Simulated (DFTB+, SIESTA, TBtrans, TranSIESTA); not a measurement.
# Transport through ethenedithiolate between two C chains (relaxed at zero bias, lead layers held), part 4 of 6

Which level of theory is enough for the transmission of ethenedithiolate between two C chains (relaxed at zero bias, lead layers held)? The current runs along the third cell vector; the first and last atoms are layers of the leads.

SIESTA 5.4.2, TranSIESTA 5.4.2, TBtrans 5.4.2, DFTB+ 25.1 with libNEGF and DFTB+ 25.1; PBE, numerical atomic orbitals (DZP), PseudoDojo norm-conserving files converted to PSML; other levels are named step by step (the session's first sound run).

So far, transmission at the Fermi level: step 5 (transmission at zero bias, case PBE, DZP) 0.270. Also open channels of the lead: step 5 2.00.

### 7. Transmission and current under bias, case PBE, DZP, bias 0.5 V

This step: PBE, numerical atomic orbitals (DZP), PseudoDojo norm-conserving files converted to PSML; open system by non-equilibrium Green functions (TBtrans 5.4.2).

The transmission is formed anew from the Hamiltonian under bias, and the current is its integral weighted by the difference of the leads' Fermi functions.

TBT.fdf reads:

```
TS.Voltage 0.5 eV
%block TBT.k
  1 0 0 0.0
  0 1 0 0.0
  0 0 1 0.0
%endblock TBT.k
%block TBT.Contour.line
  from -2.0125 eV to 2.0125 eV
  delta 0.025 eV
  method mid-rule
%endblock TBT.Contour.line
TBT.T.Bulk true
TBT.DOS.Gf true
TBT.T.Eig 3
TBT.Elecs.Eta 0.0001 eV
TBT.DOS.A true
TBT.Current.Orb true
%include DEV.fdf
```

The run is started by

```
OMP_NUM_THREADS=1 mpirun -n 2 tbtrans TBT.fdf > dzp.tbt0.5.out
```

Output:

```text
[set-up: chosen lines alone; mixer, timer, moment and ruler lines and repeats of a warning are left out throughout]
                           *  WELCOME TO TBtrans  *
reinit: Reading from file TBT.fdf
reinit: System Label: DEV
tbt: Number of transport k-points = 1
tbt: Electronic temperature (reference)             =  300.0000 K
tbt: Voltage                                        =    0.5000 Volts
tbt:           >> Electrodes <<
tbt: >> Left
tbt:   Chemical shift                               =    0.250000 eV
tbt:   Electronic temperature                       =  300.000000 K
tbt:   Electrode self-energy imaginary Eta          =  0.1000E-03 eV
tbt: >> Right
tbt:   Chemical shift                               =   -0.250000 eV
tbt:   Electronic temperature                       =  300.000000 K
tbt:   Electrode self-energy imaginary Eta          =  0.1000E-03 eV
ts:              >> TBtrans contour <<
 Left principal cell is perfect!
 Right principal cell is perfect!
Region (10): [A]-device
  [ 7 -- 16 ]
  [ 1 -- 6 ]
  [ 17 -- 22 ]
Region (3): [TRI] device region
tbt: [memory] sum of electrode and sparse: 1.404 MB
tbt: Estimated file size of DEV.TBT.nc: 6.437 MB
[...]
Currents (ensure entire Fermi function window):
Left -> Right, V [V] / I [A]: 0.500000     V / 0.528274E-05 A
Left -> Right, V [V] / P [W]: 0.500000     V / -.140953E-05 W
```

The job ended after 3.6 s (2 MPI ranks of Intel Xeon 6975P-C (Granite Rapids), shared host; peak memory 0.18 GiB).

This step gave:

| Quantity | Value |
| --- | --- |
| transmission at the Fermi level | 0.2685 |
| current | 1.06e-5 A, both spins |

One spin; bias 0.5 V. Table of transmission by energy, zero at the mean Fermi level:

| energy (eV) | transmission |
| --- | --- |
| -2.000 | 1.04 |
| -1.800 | 1.03 |
| -1.600 | 1.01 |
| -1.400 | 0.946 |
| -1.200 | 0.846 |
| -1.000 | 0.717 |
| -0.800 | 0.586 |
| -0.600 | 0.472 |
| -0.400 | 0.382 |
| -0.200 | 0.316 |
| 0.000 | 0.268 |
| 0.200 | 0.236 |
| 0.400 | 0.215 |
| 0.600 | 0.203 |
| 0.800 | 0.199 |
| 1.000 | 0.201 |
| 1.200 | 0.212 |
| 1.400 | 0.232 |
| 1.600 | 0.263 |
| 1.800 | 0.312 |
| 2.000 | 0.385 |

The current is 10.6 μA for both spins, so I/V is 0.273 G0. TBtrans prints one spin, half of that. By hand: Landauer's sum over the window from -0.25 to 0.25 eV: T at five even points is 0.330, 0.296, 0.268, 0.247, 0.230, Simpson's rule gives a mean of 0.272, and I ≈ 77.48 µS × 0.272 × 0.5 V = 10.5 μA, with sharp Fermi edges.

### 8. The open system under bias, bias 1 V

This step: PBE, numerical atomic orbitals (DZP), PseudoDojo norm-conserving files converted to PSML; open system by non-equilibrium Green functions (TranSIESTA 5.4.2).

The bias moves on to 1 V from the last converged density.

DEV.fdf reads:

```
SystemLabel DEV
NumberOfAtoms 22
NumberOfSpecies 3
%block ChemicalSpeciesLabel
  1 6 C
  2 16 S
  3 1 H
%endblock ChemicalSpeciesLabel
LatticeConstant 1.0 Ang
%block LatticeVectors
  9.470796 0.000000 0.000000
  0.000000 9.000000 0.000000
  0.000000 0.000000 25.997007
%endblock LatticeVectors
AtomicCoordinatesFormat Ang
%block AtomicCoordinatesAndAtomicSpecies
  4.735398 4.500000 0.640000 1
  4.735398 4.500000 1.920000 1
  4.735398 4.500000 3.200000 1
  4.735398 4.500000 4.480000 1
  4.735398 4.500000 5.760000 1
  4.735398 4.500000 7.040000 1
  4.627729 4.500001 8.390818 1
  4.541832 4.500001 9.678084 1
  3.500223 4.500004 11.005615 2
  6.275720 4.500002 12.699190 3
  4.125914 4.500002 12.686865 1
  5.344891 4.500002 13.310147 1
  3.195037 4.500002 13.297862 3
  5.970576 4.500004 14.991405 2
  4.928973 4.500000 16.318836 1
  4.843075 4.500001 17.606290 1
  4.735398 4.500000 18.957007 1
  4.735398 4.500000 20.237007 1
  4.735398 4.500000 21.517007 1
  4.735398 4.500000 22.797007 1
  4.735398 4.500000 24.077007 1
  4.735398 4.500000 25.357007 1
%endblock AtomicCoordinatesAndAtomicSpecies
XC.Functional GGA
XC.Authors PBE
PAO.BasisSize DZP
PAO.EnergyShift 0.01 Ry
PAO.SplitNorm 0.15
Mesh.Cutoff 250 Ry
ElectronicTemperature 300 K
Spin non-polarized
MaxSCFIterations 120
SCF.MustConverge true
SCF.DM.Tolerance 0.002
SCF.H.Tolerance 0.03 eV
TS.SCF.DM.Tolerance 0.0001
TS.SCF.H.Tolerance 3.675e-04 Ry
SCF.Mixer.Method Pulay
SCF.Mixer.Weight 0.1
SCF.Mixer.History 4
WriteMullikenPop 1
%block kgrid.MonkhorstPack
  1 0 0 0.0
  0 1 0 0.0
  0 0 6 0.0
%endblock kgrid.MonkhorstPack
%block TS.Elecs
  Left
  Right
%endblock TS.Elecs
%block TS.Elec.Left
  HS ELEC.TSHS
  DM-init bulk
  chemical-potential Left
  semi-inf-direction -A3
  electrode-position 1
  bulk true
  Eta 0.0001 eV
  Out-of-core true
  tbt.Out-of-core false
%endblock TS.Elec.Left
%block TS.Elec.Right
  HS ELEC.TSHS
  DM-init bulk
  chemical-potential Right
  semi-inf-direction +A3
  electrode-position end -1
  bulk true
  Eta 0.0001 eV
  Out-of-core true
  tbt.Out-of-core false
%endblock TS.Elec.Right
%block TS.ChemPots
  Left
  Right
%endblock TS.ChemPots
%block TS.ChemPot.Left
  mu V/2
  contour.eq
    begin
      C-Left
      T-Left
    end
%endblock TS.ChemPot.Left
%block TS.Contour.C-Left
  part circle
  from -40.0 eV + V/2 to -10 kT + V/2
  points 25
  method g-legendre
%endblock TS.Contour.C-Left
%block TS.Contour.T-Left
  part tail
  from prev to inf
  points 10
  method g-fermi
%endblock TS.Contour.T-Left
%block TS.ChemPot.Right
  mu -V/2
  contour.eq
    begin
      C-Right
      T-Right
    end
%endblock TS.ChemPot.Right
%block TS.Contour.C-Right
  part circle
  from -40.0 eV - V/2 to -10 kT - V/2
  points 25
  method g-legendre
%endblock TS.Contour.C-Right
%block TS.Contour.T-Right
  part tail
  from prev to inf
  points 10
  method g-fermi
%endblock TS.Contour.T-Right
TS.Elecs.Neglect.Principal true
TS.Contours.Eq.Pole 2.5 eV
%block TS.Contours.nEq
  neq
%endblock TS.Contours.nEq
%block TS.Contour.nEq.neq
  part line
  from -|V|/2 - 5 kT to |V|/2 + 5 kT
  delta 0.02 eV
  method mid-rule
%endblock TS.Contour.nEq.neq
SaveElectrostaticPotential true
DM.UseSaveDM true
SolutionMethod transiesta
TS.Voltage 1.0 eV
TS.SCF.dQ.Converge false
TS.Contours.nEq.Eta 0.005 eV
```

The run is started by

```
OMP_NUM_THREADS=1 mpirun -n 2 siesta DEV.fdf > dzp.scf1.out
```

Output:

```text
[...]
initatomlists: Number of atoms, orbitals, and projectors:     22   270   190
siesta: k-grid: Number of k-points = 4
ts: Voltage                                         =    1.0000 Volts
Attempting to read DM, EDM from TSDE file... Succeeded...
InitMesh: MESH = 96 x 90 x 250 = 2160000
[...]
iscf     Eharris(eV)        E_KS(eV)     FreeEng(eV)     dDmax    Ef(eV) dHmax(eV)
[...]
ts-scf:   10    -4780.130628    -4780.139007    -4780.139007  0.001235 -4.684237  0.002896
ts-q:    36.409    22.365     1.587    22.365     1.574 -0.650E-01
[...]
ts-q:    36.409    22.365     1.587    22.365     1.574 -0.650E-01
ts-scf:   13    -4780.144110    -4780.141101    -4780.141101  0.000097 -4.684237  0.001759
[...]
SCF Convergence by DM+H criterion
max |DM_out - DM_in|         :     0.0000967275
max |H_out - H_in|      (eV) :     0.0017585930
     Q(TS) - Q(dev)          :    -0.0650144159
SCF cycle converged after 13 iterations
Total charge                  [Q]  :     85.93499
Excess charge                [dQ]  : -6.50144E-02
siesta:         Total =   -3552.433482
siesta:         Fermi =      -4.684237
dhscf: Vacuum level (max, mean) =    0.398400   -0.302289 eV
Job completed
```

Wall time 19 s (2 MPI ranks); peak memory 0.65 GiB.

Numbers from this step:

* excess charge of the open region: -0.065 e

Electrostatic, mean over the points within 1.5 Å of the atoms' projections. The potential energy less that at 0 V, bias 1 V by z:

```
z (Å)  potential energy less that at 0 V, bias 1 V (eV)
    0                                             0.500
    1                                             0.483
    2                                             0.466
    3                                             0.450
    4                                             0.436
    5                                             0.427
    6                                             0.428
    7                                             0.445
    8                                             0.398
    9                                             0.346
   10                                             0.287
   11                                             0.203
   12                                             0.100
   13                                           -0.0198
   14                                            -0.132
   15                                            -0.242
   16                                            -0.308
   17                                            -0.367
   18                                            -0.411
   19                                            -0.449
   20                                            -0.434
   21                                            -0.433
   22                                            -0.442
   23                                            -0.455
   24                                            -0.471
   25                                            -0.487
```

The open region is not held to a fixed charge; it ends 0.065 electron under neutrality, which can shift levels.

### 9. Transmission and current under bias, case PBE, DZP, bias 1 V

This step: PBE, numerical atomic orbitals (DZP), PseudoDojo norm-conserving files converted to PSML; open system by non-equilibrium Green functions (TBtrans 5.4.2).

Changes to TBT.fdf since step 7:

```diff
@@ -1,2 +1,2 @@
-TS.Voltage 0.5 eV
+TS.Voltage 1.0 eV
 %block TBT.k
```

The run is started by

```
OMP_NUM_THREADS=1 mpirun -n 2 tbtrans TBT.fdf > dzp.tbt1.out
```

Output:

```text
[set-up: chosen lines alone; mixer, timer, moment and ruler lines and repeats of a warning are left out throughout]
                           *  WELCOME TO TBtrans  *
reinit: Reading from file TBT.fdf
reinit: System Label: DEV
tbt: Number of transport k-points = 1
tbt: Electronic temperature (reference)             =  300.0000 K
tbt: Voltage                                        =    1.0000 Volts
tbt:           >> Electrodes <<
tbt: >> Left
tbt:   Chemical shift                               =    0.500000 eV
tbt:   Electronic temperature                       =  300.000000 K
[...]
tbt: >> Right
tbt:   Chemical shift                               =   -0.500000 eV
tbt:   Electronic temperature                       =  300.000000 K
tbt:   Electrode self-energy imaginary Eta          =  0.1000E-03 eV
ts:              >> TBtrans contour <<
 Left principal cell is perfect!
 Right principal cell is perfect!
Region (10): [A]-device
  [ 7 -- 16 ]
  [ 1 -- 6 ]
  [ 17 -- 22 ]
Region (3): [TRI] device region
tbt: [memory] sum of electrode and sparse: 1.404 MB
tbt: Estimated file size of DEV.TBT.nc: 6.437 MB
[...]
Currents (ensure entire Fermi function window):
Left -> Right, V [V] / I [A]:  1.00000     V / 0.108628E-04 A
Left -> Right, V [V] / P [W]:  1.00000     V / -.609700E-05 W
```

Run time: 3.7 s. Hardware: 2 MPI ranks; peak memory 0.19 GiB.

One spin; bias 1 V. Table of transmission by energy, zero at the mean Fermi level:

```
energy (eV)  transmission
     -2.000          1.03
     -1.800          1.02
     -1.600         0.991
     -1.400         0.929
     -1.200         0.827
     -1.000         0.700
     -0.800         0.572
     -0.600         0.461
     -0.400         0.374
     -0.200         0.310
      0.000         0.265
      0.200         0.234
      0.400         0.214
      0.600         0.202
      0.800         0.198
      1.000         0.202
      1.200         0.213
      1.400         0.233
      1.600         0.266
      1.800         0.316
      2.000         0.392
```

The current is 21.7 μA for both spins, so I/V is 0.280 G0. TBtrans prints one spin, half of that. By hand: Landauer's sum over the window from -0.5 to 0.5 eV: T at five even points is 0.415, 0.324, 0.265, 0.228, 0.207, Simpson's rule gives a mean of 0.280, and I ≈ 77.48 µS × 0.280 × 1 V = 21.7 μA, with sharp Fermi edges.

### 10. The I-V curve, case PBE, DZP

This step: PBE, numerical atomic orbitals (DZP), PseudoDojo norm-conserving files converted to PSML; open system by non-equilibrium Green functions (SIESTA post-processed).

The currents of all voltages are gathered, beside the estimate that a fixed zero-bias T(E) would give.

Table of current through one cell, both spins by bias:

```
bias (V)  self-consistent (μA)  from the zero-bias transmission (μA)
   0.000                     0                                     0
   0.500                  10.6                                  10.6
   1.000                  21.7                                  22.2
```

### 11. The junction at zero bias

This step: PBE, numerical atomic orbitals (SZ), PseudoDojo norm-conserving files converted to PSML; open system by non-equilibrium Green functions (TranSIESTA 5.4.2).

Changed here: basis SZ. A smaller basis is cheaper as a rule and a larger one more complete; the conductance shows what that is worth. The electrode was run again at this level first.

Changes to DEV.fdf since step 8:

```diff
@@ -41,3 +41,3 @@
 XC.Authors PBE
-PAO.BasisSize DZP
+PAO.BasisSize SZ
 PAO.EnergyShift 0.01 Ry
@@ -47,3 +47,3 @@
 Spin non-polarized
-MaxSCFIterations 120
+MaxSCFIterations 200
 SCF.MustConverge true
@@ -52,6 +52,6 @@
 TS.SCF.DM.Tolerance 0.0001
-TS.SCF.H.Tolerance 3.675e-04 Ry
+TS.SCF.H.Tolerance 2.205e-04 Ry
 SCF.Mixer.Method Pulay
 SCF.Mixer.Weight 0.1
-SCF.Mixer.History 4
+SCF.Mixer.History 10
 WriteMullikenPop 1
@@ -146,3 +146,3 @@
 SolutionMethod transiesta
-TS.Voltage 1.0 eV
+TS.Voltage 0 eV
 TS.SCF.dQ.Converge false
```

The run is started by

```
OMP_NUM_THREADS=1 mpirun -n 2 siesta DEV.fdf > szp.scf0.out
```

Output:

```text
[...]
initatomlists: Number of atoms, orbitals, and projectors:     22    82   190
siesta: k-grid: Number of k-points = 4
ts: Voltage                                         =    0.0000 Volts
Attempting to read DM, EDM from TSDE file... Failed...
Attempting to read DM from file... Failed...
InitMesh: MESH = 96 x 90 x 250 = 2160000
[...]
iscf     Eharris(eV)        E_KS(eV)     FreeEng(eV)     dDmax    Ef(eV) dHmax(eV)
[...]
ts-scf:   10    -4620.466157    -4620.500738    -4620.500738  0.000402 -7.689387  0.011804
ts-q:    36.626    22.639     1.208    22.639     1.208 -0.320E+00
ts-scf:   11    -4620.551504    -4620.525443    -4620.525443  0.000195 -7.689387  0.004609
ts-q:    36.626    22.639     1.208    22.639     1.208 -0.320E+00
ts-scf:   12    -4620.522901    -4620.524261    -4620.524261  0.000121 -7.689387  0.002167
ts-q:    36.626    22.639     1.208    22.639     1.208 -0.320E+00
ts-scf:   13    -4620.519385    -4620.521879    -4620.521879  0.000031 -7.689387  0.000685
[...]
SCF Convergence by DM+H criterion
max |DM_out - DM_in|         :     0.0000314379
max |H_out - H_in|      (eV) :     0.0006847659
     Q(TS) - Q(dev)          :    -0.3200134940
SCF cycle converged after 13 iterations
Total charge                  [Q]  :     85.67999
Excess charge                [dQ]  : -3.20013E-01
siesta:         Total =   -3513.283909
siesta:         Fermi =      -7.689387
dhscf: Vacuum level (max, mean) =    0.087865   -0.505421 eV
Job completed
```

Elapsed: 15 s, on 2 MPI ranks; peak memory 0.6 GiB.

The run finished with changed settings (basis = "SZ"); it serves as a test.

The cycle met its tolerances with 0.32 electrons missing, so this case is not a sound solution and its transmission is not used. The charge balance is the check that shows it.

The two runs compared:

```
                            quantity  this run  sound run  difference
                            orbitals        82        270        -188
excess charge of the open region (e)     -0.32    -0.0635      -0.257
```

One result that differs is the excess charge of the open region, -0.32 e against -0.0635 e.

### 12. Transmission at zero bias

This step: PBE, numerical atomic orbitals (SZ), PseudoDojo norm-conserving files converted to PSML; open system by non-equilibrium Green functions (TBtrans 5.4.2).

Changes to TBT.fdf since step 9:

```diff
@@ -1,2 +1,2 @@
-TS.Voltage 1.0 eV
+TS.Voltage 0 eV
 %block TBT.k
```

The run is started by

```
OMP_NUM_THREADS=1 mpirun -n 2 tbtrans TBT.fdf > szp.tbt0.out
```

Output:

```text
[set-up: chosen lines alone; mixer, timer, moment and ruler lines and repeats of a warning are left out throughout]
                           *  WELCOME TO TBtrans  *
reinit: Reading from file TBT.fdf
reinit: System Label: DEV
tbt: Number of transport k-points = 1
tbt: Electronic temperature (reference)             =  300.0000 K
tbt: No applied bias
tbt:           >> Electrodes <<
tbt: >> Left
tbt:   Chemical shift                               =    0.000000 eV
tbt:   Electronic temperature                       =  300.000000 K
tbt:   Electrode self-energy imaginary Eta          =  0.1000E-03 eV
tbt: >> Right
tbt:   Chemical shift                               =    0.000000 eV
tbt:   Electronic temperature                       =  300.000000 K
tbt:   Electrode self-energy imaginary Eta          =  0.1000E-03 eV
ts:              >> TBtrans contour <<
 Left principal cell is perfect!
 Right principal cell is perfect!
Region (10): [A]-device
  [ 7 -- 16 ]
  [ 1 -- 6 ]
  [ 17 -- 22 ]
Region (3): [TRI] device region
tbt: [memory] sum of electrode and sparse: 140.703 kB
tbt: Estimated file size of DEV.TBT.nc: 690.387 kB
[...]
Currents (ensure entire Fermi function window):
Left -> Right, V [V] / I [A]:  0.00000     V /  0.00000     A
Left -> Right, V [V] / P [W]:  0.00000     V /  0.00000     W
```

The job ended after 0.98 s (2 MPI ranks; peak memory 0.19 GiB).

The run finished with changed settings (basis = "SZ"); it serves as a test.

The cycle met its tolerances with 0.32 electrons missing, so this case is not a sound solution and its transmission is not used. The charge balance is the check that shows it.

Side by side:

```
                       quantity  this run  sound run  difference
transmission at the Fermi level   0.23765    0.26973     -0.0321
      open channels of the lead    1.9996     1.9996     -2.6e-5
               conductance (G₀)   0.23800    0.27015     -0.0321
             thermopower (μV/K)    6.0729     5.3836       0.689
```

The two runs differ clearly in the conductance: 0.238 G₀ against 0.270 G₀.

(Continued in part 5 of 6.)

[Logs are printed without paths, hosts, clocks, repeated set-up lines and the standing remarks that a program may print on its own settings, such as how far it seeks lower states.]

[Hosts, paths, dates, database ids (printed as entryN), source tags and the programs' standing remarks are cut or masked in the printed files.]

[The hand estimate by Mott's formula is printed only where it lies within 25 % of the full integral.]
